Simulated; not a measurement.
# What CuN3 (built on the sites of a database entry of Sb3Au) distorts into, part 2 of 3

Wanted: the energy along a soft mode of CuN3 (built on the sites of a database entry of Sb3Au) and the structure at the end.

DFT LDA, scalar-relativistic, plane waves, PAW.

So far, highest frequency on the path or at a solved wavevector (cm⁻¹): step 2 (response at finite wavevector) 645. Also lowest frequency on the path (cm⁻¹): step 2 -1167.

The structure was built from a prototype and need not be the compound's stable phase.

### Step 4. The mode frozen in, largest atomic shift 0.32 Å

The atoms are moved along the unstable eigenvector, the largest shift by 0.32 Å, with the cell fixed.

The input, input.yaml:

```yaml
crystal:
  lattice:
    - [0.0, -3.8980342103, 0.0]
    - [-3.8980342103, 0.0, 0.0]
    - [0.0, 0.0, -7.7960684205]
  atoms:
    - { symbol: "N", position: [0.0, 0.4994560034, 0.5] }
    - { symbol: "N", position: [0.0, 0.5005439966, 0.0] }
    - { symbol: "N", position: [0.5, 0.0, 0.25] }
    - { symbol: "N", position: [0.5, 0.0, 0.75] }
    - { symbol: "N", position: [0.0, 0.5, 0.75] }
    - { symbol: "N", position: [0.0, 0.5, 0.25] }
    - { symbol: "N", position: [0.5, -0.0801349859, 0.5] }
    - { symbol: "N", position: [0.5, 0.0801349859, 0.0] }
    - { symbol: "N", position: [0.5, 0.5820926607, 0.5] }
    - { symbol: "N", position: [0.5, 0.4179073393, 0.0] }
    - { symbol: "N", position: [1.0, 1.0, 0.25] }
    - { symbol: "N", position: [1.0, 1.0, 0.75] }
    - { symbol: Cu, position: [0.5, 0.5, 0.75] }
    - { symbol: Cu, position: [0.5, 0.5, 0.25] }
    - { symbol: Cu, position: [1.0, 1.0011371429, 0.5] }
    - { symbol: Cu, position: [1.0, 0.9988628571, 1.0] }
kpoints:
  mp_grid: { grid: [10, 10, 6] }
hamiltonian:
  xc: lda
scf:
  occupations: { method: methfessel_paxton, width: 0.2 }
output:
  forces: true
  stress: true
  eigenvalues: true
```

Run with:

```sh
$ dft run input.yaml --threads 8 --pin off --max-ram 14336MiB --backend cpu --events-out ev --progress --plain --runs-dir out
```

Numbers of over 12 decimals in the logs are rounded to 6 here.

The program printed:

```text
[...]
Crystal: 16 atoms, lattice volume = 118.459 Å³
Basis set: ecut = 420 eV, 2355 PW (Γ)
Bands: 84, of which v1, the nominal top of the filled ones, is band 68 counted from 1 (67 counted from 0)
Symmetry: 8 space group operations
[...]
k-points: 144 of 600
[...]
k-point 0: bands = [... 64 lower, 11.6511, 11.8133, 12.1348, 12.6943, 12.7990, 13.1503, 13.4890, 13.6386, ... 12 higher]
  k-point 1: bands = [... 64 lower, 11.7530, 11.9312, 11.9447, 12.4643, 12.7554, 12.8219, 13.5416, 13.6537, ... 12 higher]
  k-point 2: bands = [... 64 lower, 11.7945, 12.1707, 12.1912, 12.2642, 12.6289, 13.0852, 13.2107, 13.5231, ... 12 higher]
  k-point 143: bands = [... 64 lower, 13.5381, 13.5381, 13.5827, 13.5827, 14.3224, 14.3224, 14.5900, 14.5900, ... 12 higher]
[key lines of the parts left out:]
SCF converged after 10 iterations
Free energy (F): -30681.056402 eV
Fermi energy:    13.605465 eV
P = ⅓ Tr σ = 7.2528 GPa (72.528 kbar)
```

Wall time 15 s (8 threads of Intel Xeon Platinum 8259CL at 2.50GHz (Skylake/Cascade Lake), shared host); peak memory 1.5 GiB.

This step gave:

| Property | Result |
| --- | --- |
| pressure | 7.253 GPa |
| energy from the undistorted cell | -234.3 meV/atom |

The energy, extrapolated to zero smearing, is -234.26 meV/atom against the undistorted cell.

The run ends at a pressure of 7.25 GPa, with forces up to 1.4 eV/Å.

### Step 5. Energy along the mode, all amplitudes (two of the runs are shown above)

An imaginary frequency means negative curvature, so the energy should fall and then rise again as anharmonic terms take over.

This step gave:

| Quantity | Value |
| --- | --- |
| depth at the lowest point sampled | 234.3 meV/atom |
| largest atomic shift at that point | 0.32 Å |

Table of energy from the parent by largest atomic shift:

| largest atomic shift (Å) | energy from the parent (meV/atom) |
| --- | --- |
| 0.000 | 0 |
| 0.040 | -11.5 |
| 0.080 | -38.2 |
| 0.140 | -90.4 |
| 0.220 | -164 |
| 0.320 | -234 |
| 0.450 | -68.4 |
| 0.600 | 2680 |

Displacement at unit largest shift by atom:

| atom | x (Å) | y (Å) | z (Å) | size |
| --- | --- | --- | --- | --- |
| N1 | 0.01 | 0.00 | 0.00 | 0.01 |
| N2 | -0.01 | 0.00 | 0.00 | 0.01 |
| N3 | 0.00 | 0.00 | 0.00 | 0.00 |
| N4 | 0.00 | 0.00 | 0.00 | 0.00 |
| N5 | 0.00 | 0.00 | 0.00 | 0.00 |
| N6 | 0.00 | 0.00 | 0.00 | 0.00 |
| N7 | 0.98 | 0.00 | 0.00 | 0.98 |
| N8 | -0.98 | 0.00 | 0.00 | 0.98 |
| N9 | -1.00 | 0.00 | 0.00 | 1.00 |
| N10 | 1.00 | 0.00 | 0.00 | 1.00 |
| N11 | 0.00 | 0.00 | 0.00 | 0.00 |
| N12 | 0.00 | 0.00 | 0.00 | 0.00 |
| Cu13 | 0.00 | 0.00 | 0.00 | 0.00 |
| Cu14 | 0.00 | 0.00 | 0.00 | 0.00 |
| Cu15 | -0.01 | 0.00 | 0.00 | 0.01 |
| Cu16 | 0.01 | 0.00 | 0.00 | 0.01 |

The lowest of the steps tried is at 0.32 Å, 234 meV/atom below the parent; the bottom of the well need not coincide with a step.

### Step 6. Relaxing from the distorted cell

Starting from the lowest point found, all atoms and the cell are let go, so that strain and other modes of the same symmetry can join in.

input.yaml, as its differences from that of step 4:

```diff
@@ -32 +32,6 @@
   eigenvalues: true
+relax:
+  adjacent_minimum: "off"
+  f_tol: 0.002
+  max_steps: 120
+  cell: { stress_tol: 0.03 }
```

The program printed:

```text
[...]
Crystal: 16 atoms, lattice volume = 118.459 Å³
Basis set: ecut = 420 eV, 2355 PW (Γ)
Bands: 84, of which v1, the nominal top of the filled ones, is band 68 counted from 1 (67 counted from 0)
Symmetry: 8 space group operations
[...]
k-points: 144 of 600
[...]
SCF iter   1: F=—  HF=-30681.200550 eV  |F-HF|=—  |Δ(HF+E_count)|=         —  Δρ=2.97e-2  dr2=5.44e-1  ethr=1.77e-3  ⟨swp⟩=5.6  Hψ=43550  notcnv=0  defer=2
[...]
SCF iter  10: F=-30681.056402 eV  HF=-30681.056402 eV  |F-HF|=1.32e-8  |Δ(HF+E_count)|=   7.36e-9  S|Δr|=    0.00e0  Δρ=3.44e-6  dr2=1.39e-8  ethr=7.35e-11  ⟨swp⟩=9.6  Hψ=44595  notcnv=0
SCF 1 converged in 10 iterations: F = -30681.056402 eV  dr2 = 1.39e-8
[...]
relax step   1: F+E_penalty+E_count = -30681.05640216 eV  Δ(F+E_penalty+E_count) = +0.000e0 eV  max|allowed force component| = 1.419e0 eV/Å  Δτ_max = 0.0000 Å  P = +7.253 GPa  Ω = 118.459 Å³  (10 SCF iters, dr2 threshold 1.00e-7 eV, accepted)
Crystal: 16 atoms, lattice volume = 120.392 Å³
[...]
SCF iter   6: F=-30681.174121 eV  HF=-30681.174122 eV  |F-HF|=8.57e-7  |Δ(HF+E_count)|=   7.47e-9  S|Δr|=    0.00e0  Δρ=2.99e-5  dr2=9.41e-7  ethr=1.18e-9  ⟨swp⟩=6.7  Hψ=47145  notcnv=0
SCF 2 converged in 6 iterations: F = -30681.174121 eV  dr2 = 9.41e-7
relax step   2: F+E_penalty+E_count = -30681.17412068 eV  Δ(F+E_penalty+E_count) = -1.177e-1 eV  max|allowed force component| = 1.180e0 eV/Å  Δτ_max = 0.0174 Å  P = +3.544 GPa  Ω = 120.392 Å³  energy of the carried Pulay correction = -1.385e-2 eV  (6 SCF iters, dr2 threshold 1.60e-6 eV, accepted)
Crystal: 16 atoms, lattice volume = 123.228 Å³
Basis set: ecut = 420 eV, 2427 PW (Γ)
[...]
SCF iter   7: F=-30681.262412 eV  HF=-30681.262413 eV  |F-HF|=6.29e-7  |Δ(HF+E_count)|=   1.07e-6  S|Δr|=    0.00e0  Δρ=2.57e-5  dr2=7.61e-7  ethr=1.18e-9  ⟨swp⟩=6.7  Hψ=46868  notcnv=0
SCF 3 converged in 7 iterations: F = -30681.262412 eV  dr2 = 7.61e-7
relax step   3: F+E_penalty+E_count = -30681.26241225 eV  Δ(F+E_penalty+E_count) = -8.829e-2 eV  max|allowed force component| = 1.056e0 eV/Å  Δτ_max = 0.0486 Å  P = +2.304 GPa  Ω = 123.228 Å³  energy of the carried Pulay correction = -3.376e-2 eV  (7 SCF iters, dr2 threshold 1.60e-6 eV, accepted)
[... from here on, the SCF cycles and remarks between the steps are left out ...]
relax step   4: F+E_penalty+E_count = -30681.28934865 eV  Δ(F+E_penalty+E_count) = -2.694e-2 eV  max|allowed force component| = 2.276e-1 eV/Å  Δτ_max = 0.0179 Å  P = -0.902 GPa  Ω = 123.919 Å³  energy of the carried Pulay correction = -3.854e-2 eV  (6 SCF iters, dr2 threshold 1.60e-6 eV, accepted)
relax step   5: F+E_penalty+E_count = -30681.29625458 eV  Δ(F+E_penalty+E_count) = -6.906e-3 eV  max|allowed force component| = 1.012e-1 eV/Å  Δτ_max = 0.0174 Å  P = +0.082 GPa  Ω = 123.839 Å³  energy of the carried Pulay correction = -3.799e-2 eV  (6 SCF iters, dr2 threshold 1.60e-6 eV, accepted)
relax step   6: F+E_penalty+E_count = -30681.29901152 eV  Δ(F+E_penalty+E_count) = -2.757e-3 eV  max|allowed force component| = 4.989e-3 eV/Å  Δτ_max = 0.0112 Å  P = +0.077 GPa  Ω = 123.806 Å³  energy of the carried Pulay correction = -3.776e-2 eV  (5 SCF iters, dr2 threshold 6.40e-7 eV, accepted)
relax step   7: F+E_penalty+E_count = -30681.29881970 eV  Δ(F+E_penalty+E_count) = +1.918e-4 eV  max|allowed force component| = 3.789e-4 eV/Å  Δτ_max = 0.0008 Å  P = +0.005 GPa  Ω = 123.844 Å³  energy of the carried Pulay correction = -3.802e-2 eV  (5 SCF iters, dr2 threshold 1.05e-7 eV, accepted)
relax step   8: F+E_penalty+E_count = -30681.29884600 eV  Δ(F+E_penalty+E_count) = -2.631e-5 eV  max|allowed force component| = 1.101e-3 eV/Å  Δτ_max = 0.0002 Å  P = +0.004 GPa  Ω = 123.842 Å³  energy of the carried Pulay correction = -3.801e-2 eV  (6 SCF iters, dr2 threshold 6.68e-9 eV, accepted)
relax step   9: F+E_penalty+E_count = -30681.35017354 eV  Δ(F+E_penalty+E_count) = -5.133e-2 eV  max|allowed force component| = 5.671e-3 eV/Å  Δτ_max = 0.0000 Å  P = +0.562 GPa  Ω = 123.842 Å³  stress off target by 9.82e-1 GPa  SCF on the basis re-selected at this cell (its energy is not comparable with the rows above)  (8 SCF iters)
relax step  10: F+E_penalty+E_count = -30681.34903667 eV  Δ(F+E_penalty+E_count) = +1.137e-3 eV  max|allowed force component| = 1.888e-2 eV/Å  Δτ_max = 0.0023 Å  P = +0.012 GPa  Ω = 124.318 Å³  energy of the carried Pulay correction = -3.687e-3 eV  (5 SCF iters, dr2 threshold 1.60e-6 eV, accepted)
relax step  11: F+E_penalty+E_count = -30681.34861637 eV  Δ(F+E_penalty+E_count) = +4.203e-4 eV  max|allowed force component| = 4.436e-2 eV/Å  Δτ_max = 0.0017 Å  P = +0.122 GPa  Ω = 124.393 Å³  energy of the carried Pulay correction = -4.368e-3 eV  (6 SCF iters, dr2 threshold 5.65e-8 eV, accepted)
relax step  12: F+E_penalty+E_count = -30681.34759866 eV  Δ(F+E_penalty+E_count) = +1.018e-3 eV  max|allowed force component| = 3.934e-2 eV/Å  Δτ_max = 0.0020 Å  P = -0.111 GPa  Ω = 124.528 Å³  energy of the carried Pulay correction = -5.468e-3 eV  (6 SCF iters, dr2 threshold 1.23e-7 eV, accepted)
relax step  13: F+E_penalty+E_count = -30681.34790140 eV  Δ(F+E_penalty+E_count) = -3.027e-4 eV  max|allowed force component| = 1.573e-3 eV/Å  Δτ_max = 0.0006 Å  P = +0.008 GPa  Ω = 124.493 Å³  energy of the carried Pulay correction = -5.213e-3 eV  (5 SCF iters, dr2 threshold 9.67e-8 eV, accepted)
relax step  14: F+E_penalty+E_count = -30681.35419642 eV  Δ(F+E_penalty+E_count) = -6.295e-3 eV  max|allowed force component| = 1.790e-3 eV/Å  Δτ_max = 0.0000 Å  P = +0.046 GPa  Ω = 124.493 Å³  stress off target by 2.01e-1 GPa  SCF on the basis re-selected at this cell (its energy is not comparable with the rows above)  (7 SCF iters)
relax step  15: F+E_penalty+E_count = -30681.35381083 eV  Δ(F+E_penalty+E_count) = +3.856e-4 eV  max|allowed force component| = 8.771e-3 eV/Å  Δτ_max = 0.0032 Å  P = +0.156 GPa  Ω = 124.678 Å³  energy of the carried Pulay correction = -1.768e-3 eV  (7 SCF iters, dr2 threshold 1.01e-7 eV, accepted)
relax step  16: F+E_penalty+E_count = -30681.35335275 eV  Δ(F+E_penalty+E_count) = +4.581e-4 eV  max|allowed force component| = 1.182e-2 eV/Å  Δτ_max = 0.0040 Å  P = +0.190 GPa  Ω = 124.960 Å³  energy of the carried Pulay correction = -4.261e-3 eV  (6 SCF iters, dr2 threshold 2.06e-7 eV, accepted)
[...]
relax step  20: F+E_penalty+E_count = -30681.34972935 eV  Δ(F+E_penalty+E_count) = -4.308e-4 eV  max|allowed force component| = 1.019e-2 eV/Å  Δτ_max = 0.0012 Å  P = -0.000 GPa  Ω = 125.718 Å³  energy of the carried Pulay correction = -1.077e-2 eV  (5 SCF iters, dr2 threshold 4.14e-8 eV, accepted)
relax step  21: F+E_penalty+E_count = -30681.34947709 eV  Δ(F+E_penalty+E_count) = +2.523e-4 eV  max|allowed force component| = 1.909e-3 eV/Å  Δτ_max = 0.0008 Å  P = -0.006 GPa  Ω = 125.749 Å³  energy of the carried Pulay correction = -1.103e-2 eV  (6 SCF iters, dr2 threshold 6.49e-9 eV, accepted)
relax step  22: F+E_penalty+E_count = -30681.36741907 eV  Δ(F+E_penalty+E_count) = -1.794e-2 eV  max|allowed force component| = 2.382e-3 eV/Å  Δτ_max = 0.0000 Å  P = +0.091 GPa  Ω = 125.749 Å³  stress off target by 4.97e-1 GPa  SCF on the basis re-selected at this cell (its energy is not comparable with the rows above)  (8 SCF iters)
relax step  23: F+E_penalty+E_count = -30681.36319975 eV  Δ(F+E_penalty+E_count) = +4.219e-3 eV  max|allowed force component| = 4.455e-2 eV/Å  Δτ_max = 0.0036 Å  P = -0.053 GPa  Ω = 126.532 Å³  energy of the carried Pulay correction = -6.756e-3 eV  (6 SCF iters, dr2 threshold 6.18e-7 eV, accepted)
relax step  24: F+E_penalty+E_count = -30681.36478480 eV  Δ(F+E_penalty+E_count) = -1.585e-3 eV  max|allowed force component| = 1.659e-2 eV/Å  Δτ_max = 0.0034 Å  P = -0.019 GPa  Ω = 126.374 Å³  energy of the carried Pulay correction = -5.434e-3 eV  (6 SCF iters, dr2 threshold 1.24e-7 eV, accepted)
relax step  25: F+E_penalty+E_count = -30681.36468601 eV  Δ(F+E_penalty+E_count) = +9.879e-5 eV  max|allowed force component| = 6.966e-3 eV/Å  Δτ_max = 0.0008 Å  P = +0.020 GPa  Ω = 126.385 Å³  energy of the carried Pulay correction = -5.544e-3 eV  (5 SCF iters, dr2 threshold 1.72e-8 eV, accepted)
relax step  26: F+E_penalty+E_count = -30681.36463000 eV  Δ(F+E_penalty+E_count) = +5.602e-5 eV  max|allowed force component| = 1.658e-3 eV/Å  Δτ_max = 0.0003 Å  P = -0.003 GPa  Ω = 126.393 Å³  energy of the carried Pulay correction = -5.601e-3 eV  (5 SCF iters, dr2 threshold 3.03e-9 eV, accepted)
relax step  27: F+E_penalty+E_count = -30681.37128513 eV  Δ(F+E_penalty+E_count) = -6.655e-3 eV  max|allowed force component| = 1.637e-3 eV/Å  Δτ_max = 0.0000 Å  P = +0.070 GPa  Ω = 126.393 Å³  stress off target by 2.26e-1 GPa  SCF on the basis re-selected at this cell (its energy is not comparable with the rows above)  (7 SCF iters)
relax step  28: F+E_penalty+E_count = -30681.36959294 eV  Δ(F+E_penalty+E_count) = +1.692e-3 eV  max|allowed force component| = 2.428e-3 eV/Å  Δτ_max = 0.0009 Å  P = +0.014 GPa  Ω = 126.637 Å³  energy of the carried Pulay correction = -2.093e-3 eV  (6 SCF iters, dr2 threshold 1.28e-7 eV, accepted)
relax step  29: F+E_penalty+E_count = -30681.36816243 eV  Δ(F+E_penalty+E_count) = +1.431e-3 eV  max|allowed force component| = 1.075e-1 eV/Å  Δτ_max = 0.0100 Å  P = -0.175 GPa  Ω = 126.689 Å³  energy of the carried Pulay correction = -2.521e-3 eV  (8 SCF iters, dr2 threshold 2.66e-9 eV, rejected (line search))
relax step  30: F+E_penalty+E_count = -30681.36927407 eV  Δ(F+E_penalty+E_count) = +3.189e-4 eV  max|allowed force component| = 2.035e-4 eV/Å  Δτ_max = 0.0004 Å  P = +0.003 GPa  Ω = 126.674 Å³  energy of the carried Pulay correction = -2.422e-3 eV  (10 SCF iters, accepted)
relax step  31: F+E_penalty+E_count = -30681.37178249 eV  Δ(F+E_penalty+E_count) = -2.508e-3 eV  max|allowed force component| = 1.734e-4 eV/Å  Δτ_max = 0.0000 Å  P = +0.015 GPa  Ω = 126.674 Å³  stress off target by 6.77e-2 GPa  SCF on the basis re-selected at this cell (its energy is not comparable with the rows above)  (6 SCF iters)
relax step  32: F+E_penalty+E_count = -30681.37106701 eV  Δ(F+E_penalty+E_count) = +7.155e-4 eV  max|allowed force component| = 1.455e-3 eV/Å  Δτ_max = 0.0004 Å  P = -0.003 GPa  Ω = 126.762 Å³  energy of the carried Pulay correction = -7.556e-4 eV  (6 SCF iters, dr2 threshold 1.15e-8 eV, accepted)
[...]
SCF iter   5: F=-30681.371847 eV  HF=-30681.371847 eV  |F-HF|=5.46e-11  |Δ(HF+E_count)|=  3.64e-11  S|Δr|=    0.00e0  Δρ=1.45e-7  dr2=4.94e-11  ethr=1.00e-12  ⟨swp⟩=5.6  Hψ=43344  notcnv=0
SCF 33 converged in 5 iterations: F = -30681.371847 eV  dr2 = 4.94e-11
relax step  33: F+E_penalty+E_count = -30681.37184711 eV  Δ(F+E_penalty+E_count) = -7.801e-4 eV  max|allowed force component| = 1.485e-3 eV/Å  Δτ_max = 0.0000 Å  P = -0.000 GPa  Ω = 126.762 Å³  stress off target by 1.71e-2 GPa  SCF on the basis re-selected at this cell (its energy is not comparable with the rows above)  (5 SCF iters)
[...]
SCF converged after 5 iterations
[...]
Free energy (F): -30681.371847 eV
[...]
Internal energy: -30681.362793 eV  (E = F + TS)
E sigma→0 (E₀):  -30681.369584 eV
Entropy (-TS):   -0.009054 eV (-0.566 meV/atom)
Fermi energy:    12.261503 eV
[...]
--- Forces (eV/Å), atoms counted from 1 ---
  atom   1  N     -0.00016260     0.00000000     0.00000000
  atom   2  N      0.00016260     0.00000000     0.00000000
  atom   3  N      0.00000000     0.00000000     0.00000000
  atom   4  N      0.00000000     0.00000000     0.00000000
  atom   5  N      0.00000000     0.00000000     0.00000000
  atom   6  N      0.00000000     0.00000000     0.00000000
  atom   7  N     -0.00022585     0.00000000     0.00000000
  atom   8  N      0.00022585     0.00000000     0.00000000
  atom   9  N     -0.00148503     0.00000000     0.00000000
  atom  10  N      0.00148503     0.00000000     0.00000000
  atom  11  N      0.00000000     0.00000000     0.00000000
  atom  12  N      0.00000000     0.00000000     0.00000000
  atom  13  Cu     0.00000000     0.00000000     0.00000000
  atom  14  Cu     0.00000000     0.00000000     0.00000000
  atom  15  Cu     0.00039226     0.00000000     0.00000000
  atom  16  Cu    -0.00039226     0.00000000     0.00000000
  max |Σ_I F_I| component: 5.42e-19 eV/Å
--- Stress (GPa, compression-positive) ---
       -0.012495       0.000000       0.000000
        0.000000       0.017076       0.000000
        0.000000       0.000000      -0.005790
  P = ⅓ Tr σ = -0.0004 GPa (-0.004 kbar)
--- Band table (eV; the first three rows and the last of 144) ---
  k-point 0: bands = [... 64 lower, 10.4347, 10.8751, 10.9793, 11.1541, 12.0434, 12.4224, 12.5161, 12.6797, ... 12 higher]
  k-point 1: bands = [... 64 lower, 10.4859, 10.7993, 11.1638, 11.3207, 11.3888, 12.0112, 12.3635, 12.4719, ... 12 higher]
  k-point 2: bands = [... 64 lower, 10.4552, 10.8522, 10.9871, 11.4781, 11.6295, 11.8392, 12.0215, 12.1948, ... 12 higher]
  k-point 143: bands = [... 64 lower, 12.3468, 12.3468, 12.3563, 12.3563, 12.7075, 12.7075, 12.8348, 12.8348, ... 12 higher]
--- Relaxed structure (27 steps of the walk, 26 accepted, 6 SCFs on fresh bases) ---
  F+E_penalty+E_count = -30681.37184711 eV   max|allowed force component| = 1.485e-3 eV/Å   (the final SCF, on the basis selected at the relaxed cell)
  cell:  # Å, volume = 126.7623 Å³
    - [0.0, -4.266662, 0.0]
    - [-3.919419, 0.0, 0.0]
    - [0.0, 0.0, -7.580189]
  atoms:
    - { symbol: N, position: [0, 0.492825, 0.5] }
    - { symbol: N, position: [0, 0.507175, 0] }
    - { symbol: N, position: [0.5, 0, 0.25] }
    - { symbol: N, position: [0.5, 0, 0.750000] }
    - { symbol: N, position: [0, 0.5, 0.750000] }
    - { symbol: N, position: [0, 0.5, 0.25] }
    - { symbol: N, position: [0.5, -0.088337, 0.5] }
    - { symbol: N, position: [0.5, 0.088337, 0] }
    - { symbol: N, position: [0.5, 0.598715, 0.5] }
    - { symbol: N, position: [0.5, 0.401285, 0] }
    - { symbol: N, position: [1.0, 1.0, 0.25] }
    - { symbol: N, position: [1.0, 1.0, 0.750000] }
    - { symbol: Cu, position: [0.5, 0.5, 0.750000] }
    - { symbol: Cu, position: [0.5, 0.5, 0.25] }
    - { symbol: Cu, position: [1.0, 1.008877, 0.5] }
    - { symbol: Cu, position: [1.0, 0.991123, 1.0] }
```

Elapsed: 8.5 min, on 8 threads; peak memory 1.7 GiB.

(Continued in part 3 of 3.)

[Logs are printed without paths, hosts, clocks, repeated set-up lines and the standing remarks that a program may print on its own settings, such as how far it seeks lower states.]

[Hosts, paths, dates, database ids (printed as entryN), source tags and the programs' standing remarks are cut or masked in the printed files.]
